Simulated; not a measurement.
# The 2H-MoSSe bilayer (2H stacking) between two gates

How do the bands of the 2H-MoSSe bilayer (2H stacking) follow a displacement field between two gates?

Program: an electronic-structure code. Level of theory: plane-wave DFT, PBE-D3(BJ), built-in PAW, in the first sound run; inputs show where later runs differ. Results are calculated unless marked as measured.

### Step 1. Set-up

The cell holds 6 atoms: 2 Se, 2 Mo and 2 S. Cell: a = 3.250 Å, b = 3.250 Å, c = 50.636 Å, α = 90.0°, β = 90.0°, γ = 120.0°. Regions: layer 1: 2H-MoSSe, 3 atoms (1 Se, 1 Mo and 1 S); layer 2: 2H-MoSSe, 3 atoms (1 Se, 1 Mo and 1 S). Vacuum lies along c.

### Step 2. Relaxation

The starting cell is a guess, so the in-plane lattice and the atoms are relaxed first, with the slab cut off from its images along the normal.

File input.yaml:

```yaml
crystal:
  lattice:
    - [3.25, 0.0, 0.0]
    - [-1.625, 2.8145825623, 0.0]
    - [0.0, 0.0, 50.6361427554]
  atoms:
    - { symbol: Se, position: [0.3333333333, 0.6666666667, 0.4028742888] }
    - { symbol: Mo, position: [0.0, 0.0, 0.4385884125] }
    - { symbol: S, position: [0.3333333333, 0.6666666667, 0.469883172] }
    - { symbol: Se, position: [0.0, 0.0, 0.530116828] }
    - { symbol: Mo, position: [0.3333333333, 0.6666666667, 0.5658309517] }
    - { symbol: S, position: [0.0, 0.0, 0.5971257112] }
  periodic: [true, true, false]
kpoints:
  mp_grid: { grid: [12, 12, 1] }
hamiltonian:
  xc: pbe
  dispersion: d3bj
scf:
  occupations: { method: fermi_dirac, width: 0.05 }
  convergence: { dr2_threshold: 1.0e-09 }
relax:
  f_tol: 0.004
  max_steps: 90
  cell: {}
output:
  write_potential: true
  write_density: true
  volumetric_format: npy
```

Run with:

```console
$ dft run input.yaml --threads 4 --pin off --max-ram 8192MiB --backend cpu --events-out ev --progress --plain --runs-dir out
```

Numbers of over 12 decimals in the logs are rounded to 6 here.

What it wrote:

```text
Warning: relax.cell: scf.convergence.dr2_threshold = 1e-9 eV is looser than the 1.5248839739e-10 eV advised for a relaxation that steers and ends on the stress (1e-10 eV for each atom of the cell: 6, times the square of relax.cell.stress_2d_tol = 0.05 N/m over 19.8 Å (the atoms' height at the walk's start and 5 Å past either face), 2.521e-2 GPa, over a crystal's default 0.05). What an SCF threshold leaves in a stress goes as its square root, and in the free energy as the threshold itself, and one threshold admits the most on a small cell: [figures from the program's tests cut] Set scf.convergence.dr2_threshold to 1.5248839739e-10 eV or tighter. [rest of the remark cut]
Engine: dft, x86_64-unknown-linux-gnu
Pseudopotentials: kind: paw
Pseudopotential: Se, paw, valence charge 16, recommended cutoff 420 eV (normal), Se.paw
Pseudopotential: Mo, paw, valence charge 14, recommended cutoff 420 eV (normal), Mo.paw
Pseudopotential: S, paw, valence charge 6, recommended cutoff 420 eV (normal), S.paw
Functional definition: PBE
  parameter kappa = 0.804
  parameter beta = 0.066725
  exchange = pbe_x(kappa = kappa, mu = beta*pi^2/3)
  correlation = pbe_c(beta = beta)
Crystal: 6 atoms, lattice volume = 463.189 Å³
Basis set: ecut = 420 eV, 9229 PW (Γ), exchange–correlation on 48×48×720 points (8 copies of the dense FFT grid, shifted against one another)
Bands: 44, of which v1, the nominal top of the filled ones, is band 36 counted from 1 (35 counted from 0)
Symmetry: 6 space group operations
Space group: P3m1 (ITA 156), of the structure as read, at distance tolerance 7.7e-5 Å
k-points: 19 of 144 (time reversal used)
Non-local potential: Se, projectors of the file, l = 0: 2, l = 1: 2, l = 2: 3, l = 3: 1
Non-local potential: Mo, projectors of the file, l = 0: 3, l = 1: 2, l = 2: 2, l = 3: 1
Non-local potential: S, projectors of the file, l = 0: 2, l = 1: 2, l = 2: 2
PAW form: soft (Blöchl's): semilocal exchange-correlation on the pseudo side does not see the compensation charge
PAW one-centre angular grid: Se, 590 points (default); XC on 64 Gauss nodes
PAW one-centre angular grid: Mo, 590 points (default); XC on 64 Gauss nodes
PAW one-centre angular grid: S, 110 points (default); XC on 64 Gauss nodes
Initial density: superposition of atomic densities (neutral atoms: chi_scale 0, normalization atom), corrected by the library's trained network
Initial wavefunctions: pseudopotential atomic-orbital guess
Functional: x = pbe(κ = 0.804, μ = 0.219515), c = pbe(β = 0.066725)
SCF iter   1: F=—  HF=-22660.998130 eV  |F-HF|=—  |Δ(HF+E_count)|=         —  Δρ=3.48e-3  dr2=2.96e-1  ethr=1.77e-3  ⟨swp⟩=15.9  Hψ=5121  notcnv=0
preconditioner: auto → Resta (q_TF=auto, 2.001 Å⁻¹)  ε∞=2.9  [insulator: Δε(μ)=0.872 eV  Ē_g=7.557 eV  σ=0.050 eV  W_gap=1.00  n_scr=32 (ndim 8)  ℏωp=10.4 eV  f_vac=0.733  D(μ)=0.00/eV (n_scr^D=0)  ε∞_Penn≈2.9  vacuum switching on, ρ_ref=4.1e-3 e/Å³]
SCF iter   2: F=—  HF=-22661.037429 eV  |F-HF|=—  |Δ(HF+E_count)|=   3.93e-2  Δρ=4.14e-3  dr2=7.53e-1  ethr=4.12e-4  ⟨swp⟩=4.2  Hψ=1717  notcnv=0  defer=32  recentre
SCF iter   3: F=—  HF=-22660.983114 eV  |F-HF|=—  |Δ(HF+E_count)|=   5.43e-2  Δρ=1.74e-3  dr2=2.17e-2  ethr=4.12e-4  ⟨swp⟩=3.6  Hψ=1424  notcnv=0  defer=28
SCF iter   4: F=—  HF=-22660.986997 eV  |F-HF|=—  |Δ(HF+E_count)|=   3.88e-3  Δρ=5.92e-4  dr2=7.88e-3  ethr=3.02e-5  ⟨swp⟩=3.3  Hψ=1741  notcnv=0  defer=24
SCF iter   5: F=—  HF=-22660.986515 eV  |F-HF|=—  |Δ(HF+E_count)|=   4.82e-4  Δρ=2.24e-4  dr2=7.32e-4  ethr=1.09e-5  ⟨swp⟩=2.7  Hψ=1139  notcnv=0  defer=24
SCF iter   6: F=—  HF=-22660.986533 eV  |F-HF|=—  |Δ(HF+E_count)|=   1.79e-5  Δρ=1.48e-4  dr2=1.57e-4  ethr=1.02e-6  ⟨swp⟩=3.3  Hψ=1453  notcnv=0  defer=24
SCF iter   7: F=—  HF=-22660.986548 eV  |F-HF|=—  |Δ(HF+E_count)|=   1.51e-5  Δρ=9.93e-5  dr2=1.66e-4  ethr=2.17e-7  ⟨swp⟩=2.9  Hψ=1635  notcnv=0  defer=24
SCF iter   8: F=—  HF=-22660.986540 eV  |F-HF|=—  |Δ(HF+E_count)|=   8.92e-6  Δρ=2.97e-5  dr2=1.25e-5  ethr=2.17e-7  ⟨swp⟩=2.1  Hψ=1013  notcnv=0  defer=24
SCF iter   9: F=—  HF=-22660.986579 eV  |F-HF|=—  |Δ(HF+E_count)|=   3.99e-5  Δρ=2.06e-5  dr2=5.81e-6  ethr=1.74e-8  ⟨swp⟩=3.0  Hψ=1619  notcnv=0  defer=24
SCF iter  10: F=—  HF=-22660.986447 eV  |F-HF|=—  |Δ(HF+E_count)|=   1.32e-4  Δρ=5.67e-6  dr2=2.85e-7  ethr=8.06e-9  ⟨swp⟩=2.9  Hψ=1229  notcnv=0  defer=24
SCF iter  11: F=—  HF=-22660.986447 eV  |F-HF|=—  |Δ(HF+E_count)|=   3.21e-9  Δρ=2.61e-6  dr2=3.13e-8  ethr=3.96e-10  ⟨swp⟩=3.3  Hψ=1736  notcnv=0  defer=24
SCF iter  12: F=—  HF=-22660.986447 eV  |F-HF|=—  |Δ(HF+E_count)|=   4.15e-8  Δρ=7.91e-7  dr2=1.25e-8  ethr=4.35e-11  ⟨swp⟩=3.0  Hψ=1797  notcnv=0  defer=24
SCF iter  13: F=—  HF=-22660.986447 eV  |F-HF|=—  |Δ(HF+E_count)|=   3.79e-9  Δρ=7.53e-7  dr2=2.69e-8  ethr=1.74e-11  ⟨swp⟩=3.1  Hψ=1305  notcnv=0  defer=24
SCF iter  14: F=—  HF=-22660.986447 eV  |F-HF|=—  |Δ(HF+E_count)|=  7.20e-10  Δρ=2.98e-7  dr2=2.59e-9  ethr=1.74e-11  ⟨swp⟩=2.8  Hψ=1077  notcnv=0  defer=24
SCF iter  15: F=-22660.986447 eV  HF=-22660.986447 eV  |F-HF|=1.63e-9  |Δ(HF+E_count)|=  2.55e-11  Δρ=1.54e-7  dr2=3.26e-10  ethr=1.39e-12  ⟨swp⟩=11.8  Hψ=5911  notcnv=0
SCF 1 converged in 15 iterations: F = -22660.986447 eV  dr2 = 3.26e-10
  greatest PAW one-centre occupation: 1.000 electrons in one spin orbital (limit 2), on the Se atom at site 3 (counted from 0), in its partial waves of l = 2
relax step   1: F+E_penalty+E_count = -22660.98644727 eV  Δ(F+E_penalty+E_count) = +0.000e0 eV  max|allowed force component| = 1.547e0 eV/Å  Δτ_max = 0.0000 Å  P = -8.341 N/m  Ω = 463.189 Å³  fix = [c, alpha, beta]  reactions: c -0.000 N/m  (15 SCF iters, accepted)
Crystal: 6 atoms, lattice volume = 457.114 Å³
Basis set: ecut = 420 eV, 9073 PW (Γ), exchange–correlation on 48×48×720 points (8 copies of the dense FFT grid, shifted against one another)
Initial density: handed on by an earlier stage of this run
Initial wavefunctions: those handed on with the density
iter 1 solved again at ethr=4.07e-4 eV; its pass at ethr=3.10e-3 eV (dr2=2.93e-1 eV) is discarded
SCF iter   1: F=—  HF=-22661.017088 eV  |F-HF|=—  |Δ(HF+E_count)|=         —  Δρ=6.58e-3  dr2=3.01e-1  ethr=4.07e-4  ⟨swp⟩=2.0  Hψ=5541  notcnv=0
preconditioner: auto → Resta (q_TF=auto, 2.005 Å⁻¹)  ε∞=2.6  [insulator: Δε(μ)=0.416 eV  Ē_g=8.129 eV  σ=0.050 eV  W_gap=0.97  n_scr=32 (ndim 8)  ℏωp=10.4 eV  f_vac=0.741  D(μ)=0.02/eV (n_scr^D=0)  ε∞_Penn≈2.6  vacuum switching on, ρ_ref=4.8e-3 e/Å³]
SCF iter   2: F=—  HF=-22660.997088 eV  |F-HF|=—  |Δ(HF+E_count)|=   2.00e-2  Δρ=4.44e-3  dr2=1.99e-1  ethr=4.07e-4  ⟨swp⟩=3.7  Hψ=1657  notcnv=0
[...]
SCF iter   8: F=—  HF=-22661.249669 eV  |F-HF|=—  |Δ(HF+E_count)|=   1.28e-5  Δρ=1.88e-5  dr2=7.75e-6  ethr=2.58e-7  ⟨swp⟩=2.4  Hψ=1097  notcnv=0  defer=24
SCF iter   9: F=—  HF=-22661.249663 eV  |F-HF|=—  |Δ(HF+E_count)|=   5.79e-6  Δρ=1.53e-5  dr2=3.24e-6  ethr=1.08e-8  ⟨swp⟩=3.2  Hψ=1533  notcnv=0  defer=24
SCF iter  10: F=—  HF=-22661.249529 eV  |F-HF|=—  |Δ(HF+E_count)|=   1.35e-4  Δρ=4.38e-6  dr2=1.53e-7  ethr=4.50e-9  ⟨swp⟩=2.7  Hψ=1140  notcnv=0  defer=24
SCF iter  11: F=—  HF=-22661.249529 eV  |F-HF|=—  |Δ(HF+E_count)|=   1.14e-7  Δρ=1.77e-6  dr2=2.32e-8  ethr=2.12e-10  ⟨swp⟩=3.5  Hψ=1838  notcnv=0  defer=24
SCF iter  12: F=—  HF=-22661.249529 eV  |F-HF|=—  |Δ(HF+E_count)|=   3.26e-8  Δρ=7.84e-7  dr2=7.16e-9  ethr=3.23e-11  ⟨swp⟩=3.1  Hψ=1390  notcnv=0  defer=24
SCF iter  13: F=—  HF=-22661.249529 eV  |F-HF|=—  |Δ(HF+E_count)|=   5.88e-9  Δρ=4.59e-7  dr2=4.67e-9  ethr=9.94e-12  ⟨swp⟩=2.9  Hψ=1212  notcnv=0  defer=24
SCF iter  14: F=-22661.249529 eV  HF=-22661.249529 eV  |F-HF|=1.35e-9  |Δ(HF+E_count)|=  8.37e-10  Δρ=1.13e-7  dr2=8.16e-11  ethr=1.39e-12  ⟨swp⟩=10.7  Hψ=6710  notcnv=0
SCF 3 converged in 14 iterations: F = -22661.249529 eV  dr2 = 8.16e-11
relax step   3: F+E_penalty+E_count = -22661.24952867 eV  Δ(F+E_penalty+E_count) = -2.631e-1 eV  max|allowed force component| = 3.183e-1 eV/Å  Δτ_max = 0.0943 Å  P = -1.485 N/m  Ω = 453.978 Å³  energy of the carried Pulay correction = +2.614e-4 eV  fix = [c, alpha, beta]  reactions: c -0.000 N/m  (14 SCF iters, accepted)
[...]
relax step   4: F+E_penalty+E_count = -22661.26505273 eV  Δ(F+E_penalty+E_count) = -1.552e-2 eV  max|allowed force component| = 4.464e-2 eV/Å  Δτ_max = 0.0965 Å  P = +0.170 N/m  Ω = 452.894 Å³  energy of the carried Pulay correction = +2.926e-4 eV  fix = [c, alpha, beta]  reactions: c +0.000 N/m  (13 SCF iters, accepted)
[...]
relax step   5: F+E_penalty+E_count = -22661.26524624 eV  Δ(F+E_penalty+E_count) = -1.935e-4 eV  max|allowed force component| = 9.863e-3 eV/Å  Δτ_max = 0.0085 Å  P = +0.056 N/m  Ω = 452.988 Å³  energy of the carried Pulay correction = +2.899e-4 eV  fix = [c, alpha, beta]  reactions: c +0.000 N/m  (11 SCF iters, accepted)
[...]
relax step   6: F+E_penalty+E_count = -22661.26525084 eV  Δ(F+E_penalty+E_count) = -4.603e-6 eV  max|allowed force component| = 2.061e-3 eV/Å  Δτ_max = 0.0012 Å  P = +0.017 N/m  Ω = 453.049 Å³  energy of the carried Pulay correction = +2.881e-4 eV  fix = [c, alpha, beta]  reactions: c +0.000 N/m  (8 SCF iters, accepted)
Initial wavefunctions: pseudopotential atomic-orbital guess (no wavefunctions were taken with the density)
iter 1 solved again at ethr=8.36e-8 eV; its pass at ethr=3.10e-3 eV (dr2=6.02e-5 eV) is discarded
SCF iter   1: F=—  HF=-22661.265131 eV  |F-HF|=—  |Δ(HF+E_count)|=         —  Δρ=1.48e-5  dr2=1.46e-7  ethr=8.36e-8  ⟨swp⟩=6.8  Hψ=9739  notcnv=0
preconditioner: auto → Resta (q_TF=auto, 2.008 Å⁻¹)  ε∞=2.7  [insulator: Δε(μ)=0.871 eV  Ē_g=7.963 eV  σ=0.050 eV  W_gap=1.00  n_scr=32 (ndim 8)  ℏωp=10.5 eV  f_vac=0.741  D(μ)=0.00/eV (n_scr^D=0)  ε∞_Penn≈2.7  vacuum switching on, ρ_ref=4.6e-3 e/Å³]
SCF iter   2: F=—  HF=-22661.264942 eV  |F-HF|=—  |Δ(HF+E_count)|=   1.89e-4  Δρ=7.44e-6  dr2=3.59e-8  ethr=2.03e-10  ⟨swp⟩=4.3  Hψ=2315  notcnv=0
SCF iter   3: F=—  HF=-22661.264942 eV  |F-HF|=—  |Δ(HF+E_count)|=   3.23e-8  Δρ=1.62e-6  dr2=2.04e-8  ethr=4.99e-11  ⟨swp⟩=2.8  Hψ=1640  notcnv=0
SCF iter   4: F=—  HF=-22661.264942 eV  |F-HF|=—  |Δ(HF+E_count)|=   1.35e-9  Δρ=8.90e-7  dr2=2.34e-8  ethr=2.83e-11  ⟨swp⟩=3.0  Hψ=1368  notcnv=0
SCF iter   5: F=—  HF=-22661.264942 eV  |F-HF|=—  |Δ(HF+E_count)|=  8.73e-10  Δρ=4.18e-7  dr2=4.27e-9  ethr=2.83e-11  ⟨swp⟩=1.8  Hψ=998  notcnv=0
SCF iter   6: F=-22661.264942 eV  HF=-22661.264942 eV  |F-HF|=1.26e-9  |Δ(HF+E_count)|=  2.11e-10  Δρ=1.45e-7  dr2=3.53e-10  ethr=1.39e-12  ⟨swp⟩=13.4  Hψ=7078  notcnv=0
SCF 7 converged in 6 iterations: F = -22661.264942 eV  dr2 = 3.53e-10
relax step   7: F+E_penalty+E_count = -22661.26494235 eV  Δ(F+E_penalty+E_count) = +3.085e-4 eV  max|allowed force component| = 2.017e-3 eV/Å  Δτ_max = 0.0000 Å  P = +0.020 N/m  Ω = 453.049 Å³  fix = [c, alpha, beta]  reactions: c +0.000 N/m  stress off target by 2.01e-2 N/m on what of the cell is left free  SCF on the basis re-selected at this cell (its energy is not comparable with the rows above)  (6 SCF iters)
basis re-selected at this cell: Δ(F+E_penalty+E_count) = +3.085e-4 eV, ΔP = +0.003 N/m vs the last step (what re-selecting the basis moved, of the pressure what is left beyond the Pulay correction that the steps carried, after the strain that the cell walked since its last selection, with what the two solves' SCF thresholds leave and, on support functions, any second-order correction that the steps lacked; it is no m [...]
SCF converged after 6 iterations
Free energy (F): -22661.264942 eV
Harris-Foulkes:  -22661.264942 eV  (|F-HF|=1.26e-9)
Internal energy: -22661.264933 eV  (E = F + TS)
E sigma→0 (E₀):  -22661.264937 eV
Entropy (-TS):   -0.000010 eV (-0.002 meV/atom)
Fermi energy:    -4.750015 eV
--- Per-component energies (eV) ---
  E_band       = -2194.020196
  E_kinetic    = 1336.644645
  E_local      = -468542.138742  (includes V_loc(G=0)·N_el)
  E_nonlocal   = -848.866234
  E_hartree    = 233276.167917
  E_xc         = -771.858065
  E_vxc        = -832.346122  (∫ρ·V_xc dr)
  E_paw        = -11425.584033  (= ΣΔE_a)
  E_vpaw       = 140.348528  (= ΣTr[D̂ρ^β])
  E_aug_tail   = -0.001111  (compensation charges beyond the density's cutoff)
  E_ewald      = 224316.732485
  E_disp       = -2.361793  (pairwise vdW)
  E_smearing   = -0.000010  (= −TS)
  E_closure    = -0.000000  (closes the sum)
  Σ components = -22661.264942   (vs F -22661.264942, Δ=0.00e0)
--- Forces (eV/Å), atoms counted from 1 ---
  atom   1  Se     0.00000000    -0.00000000     0.00201762
  atom   2  Mo     0.00000000    -0.00000000    -0.00138930
  atom   3  S      0.00000000    -0.00000000    -0.00089623
  atom   4  Se     0.00000000     0.00000000     0.00169461
  atom   5  Mo     0.00000000     0.00000000    -0.00049102
  atom   6  S      0.00000000     0.00000000    -0.00093071
  max |Σ_I F_I| component: 4.97e-6 eV/Å
--- 2D stress c σ (N/m, compression-positive) ---
        0.020058       0.000000      -0.000000
        0.000000       0.020058      -0.000000
       -0.000000      -0.000000       0.000000
  P = ½ c Tr σ = 0.0201 N/m
--- Band table (eV; the first three rows and the last of 19) ---
  k-point 0: bands = [... 32 lower, -6.4407, -6.4407, -5.7631, -5.1394, -3.0790, -3.0790, -2.7207, -2.7207, ... 4 higher]
  k-point 1: bands = [... 32 lower, -6.5799, -6.4628, -5.7312, -5.2625, -3.2323, -3.0846, -3.0099, -2.7699, ... 4 higher]
  k-point 2: bands = [... 32 lower, -6.8139, -6.5518, -5.9865, -5.5850, -3.7703, -3.3210, -3.2511, -2.8889, ... 4 higher]
  k-point 18: bands = [... 32 lower, -7.9267, -7.4348, -5.9527, -5.3106, -4.2623, -3.6183, -3.2697, -2.5702, ... 4 higher]
  the weakly bound empty levels are not read free of the cell's end (no_gap_told)
--- Relaxed structure (6 steps of the walk, 5 accepted, 1 SCFs on fresh bases) ---
  F+E_penalty+E_count = -22661.26494235 eV   max|allowed force component| = 2.017e-3 eV/Å   (the final SCF, on the basis selected at the relaxed cell)
  cell:  # Å, volume = 453.0488 Å³
    - [3.214230, -2.647544897350273e-18, 0]
    - [-1.607115, 2.783604, 0]
    - [0, 0, 50.6361427554]
  atoms:
    - { symbol: Se, position: [0.333333, 0.666667, 0.406769] }
    - { symbol: Mo, position: [-2.2397312301044575e-18, -2.775557561562891e-17, 0.440531] }
    - { symbol: S, position: [0.333333, 0.666667, 0.470802] }
    - { symbol: Se, position: [7.029890311452354e-19, -2.775557561562891e-17, 0.529507] }
    - { symbol: Mo, position: [0.333333, 0.666667, 0.563258] }
    - { symbol: S, position: [4.120139184967476e-18, -2.775557561562891e-17, 0.593553] }
```

Wall time 2 min (4 threads of Intel Xeon Platinum 8259CL at 2.50GHz (Skylake/Cascade Lake), shared host); peak memory 1.1 GiB.

Step by step:

```tsv
step	energy less that of the first step (eV)	largest force component (eV/Å)	volume (Å³)
1	0.0000	1.5474	463.19
2	0.0174	2.2712	457.11
3	-0.2631	0.3183	453.98
4	-0.2786	0.0446	452.89
5	-0.2788	0.0099	452.99
6	-0.2788	0.0021	453.05
7*	-0.2785	0.0020	453.05
```

Relaxation steps marked * repeat the geometry before them on a plane-wave basis chosen anew for their cell, so energy and pressure can jump there. Relaxation step 2 was tried and not accepted.

The run keeps the 6 symmetry operations that it works with, so distortions that break them were not tested.

```tsv
cell as run	before	after	change
a (Å)	3.250	3.214	-1.1 %
b (Å)	3.250	3.214	-1.1 %
```

The atoms that moved most (Å, along periodic axes as changes of fractional coordinates times the final cell, across vacuum about the mean position):

```tsv
atom	dx	dy	dz	length
Se1	0.000	0.000	0.197	0.197
S6	0.000	0.000	-0.181	0.181
Mo5	0.000	0.000	-0.130	0.130
Mo2	0.000	0.000	0.098	0.098
S3	0.000	0.000	0.047	0.047
Se4	0.000	0.000	-0.031	0.031
```

Final coordinates:

```cif
data_structure
_symmetry_space_group_name_H-M 'P 1'
_symmetry_Int_Tables_number 1
_cell_length_a 3.2142
_cell_length_b 3.2142
_cell_length_c 50.6361
_cell_angle_alpha 90.000
_cell_angle_beta 90.000
_cell_angle_gamma 120.000
_cell_volume 453.05
loop_
_atom_site_label
_atom_site_type_symbol
_atom_site_fract_x
_atom_site_fract_y
_atom_site_fract_z
_atom_site_occupancy
Se1 Se 0.33333 0.66667 0.40677 1
Mo2 Mo 0.00000 0.00000 0.44053 1
S3 S 0.33333 0.66667 0.47080 1
Se4 Se 0.00000 0.00000 0.52951 1
Mo5 Mo 0.33333 0.66667 0.56326 1
S6 S 0.00000 0.00000 0.59355 1
```

The lattice constant a goes from 3.250 to 3.214 Å.

(Continued in part 2 of 3.)

[Logs are printed without paths, hosts, clocks, repeated set-up lines and the standing remarks that a program may print on its own settings, such as how far it seeks lower states.]

[Hosts, paths, dates, database ids (printed as entryN), source tags and the programs' standing remarks are cut or masked in the printed files.]

[Maps of the electrostatic potential energy from the program leave out the sawtooth potential of an applied field or a dipole correction, so their vacuum need not be flat; planar profiles and work functions include it.]
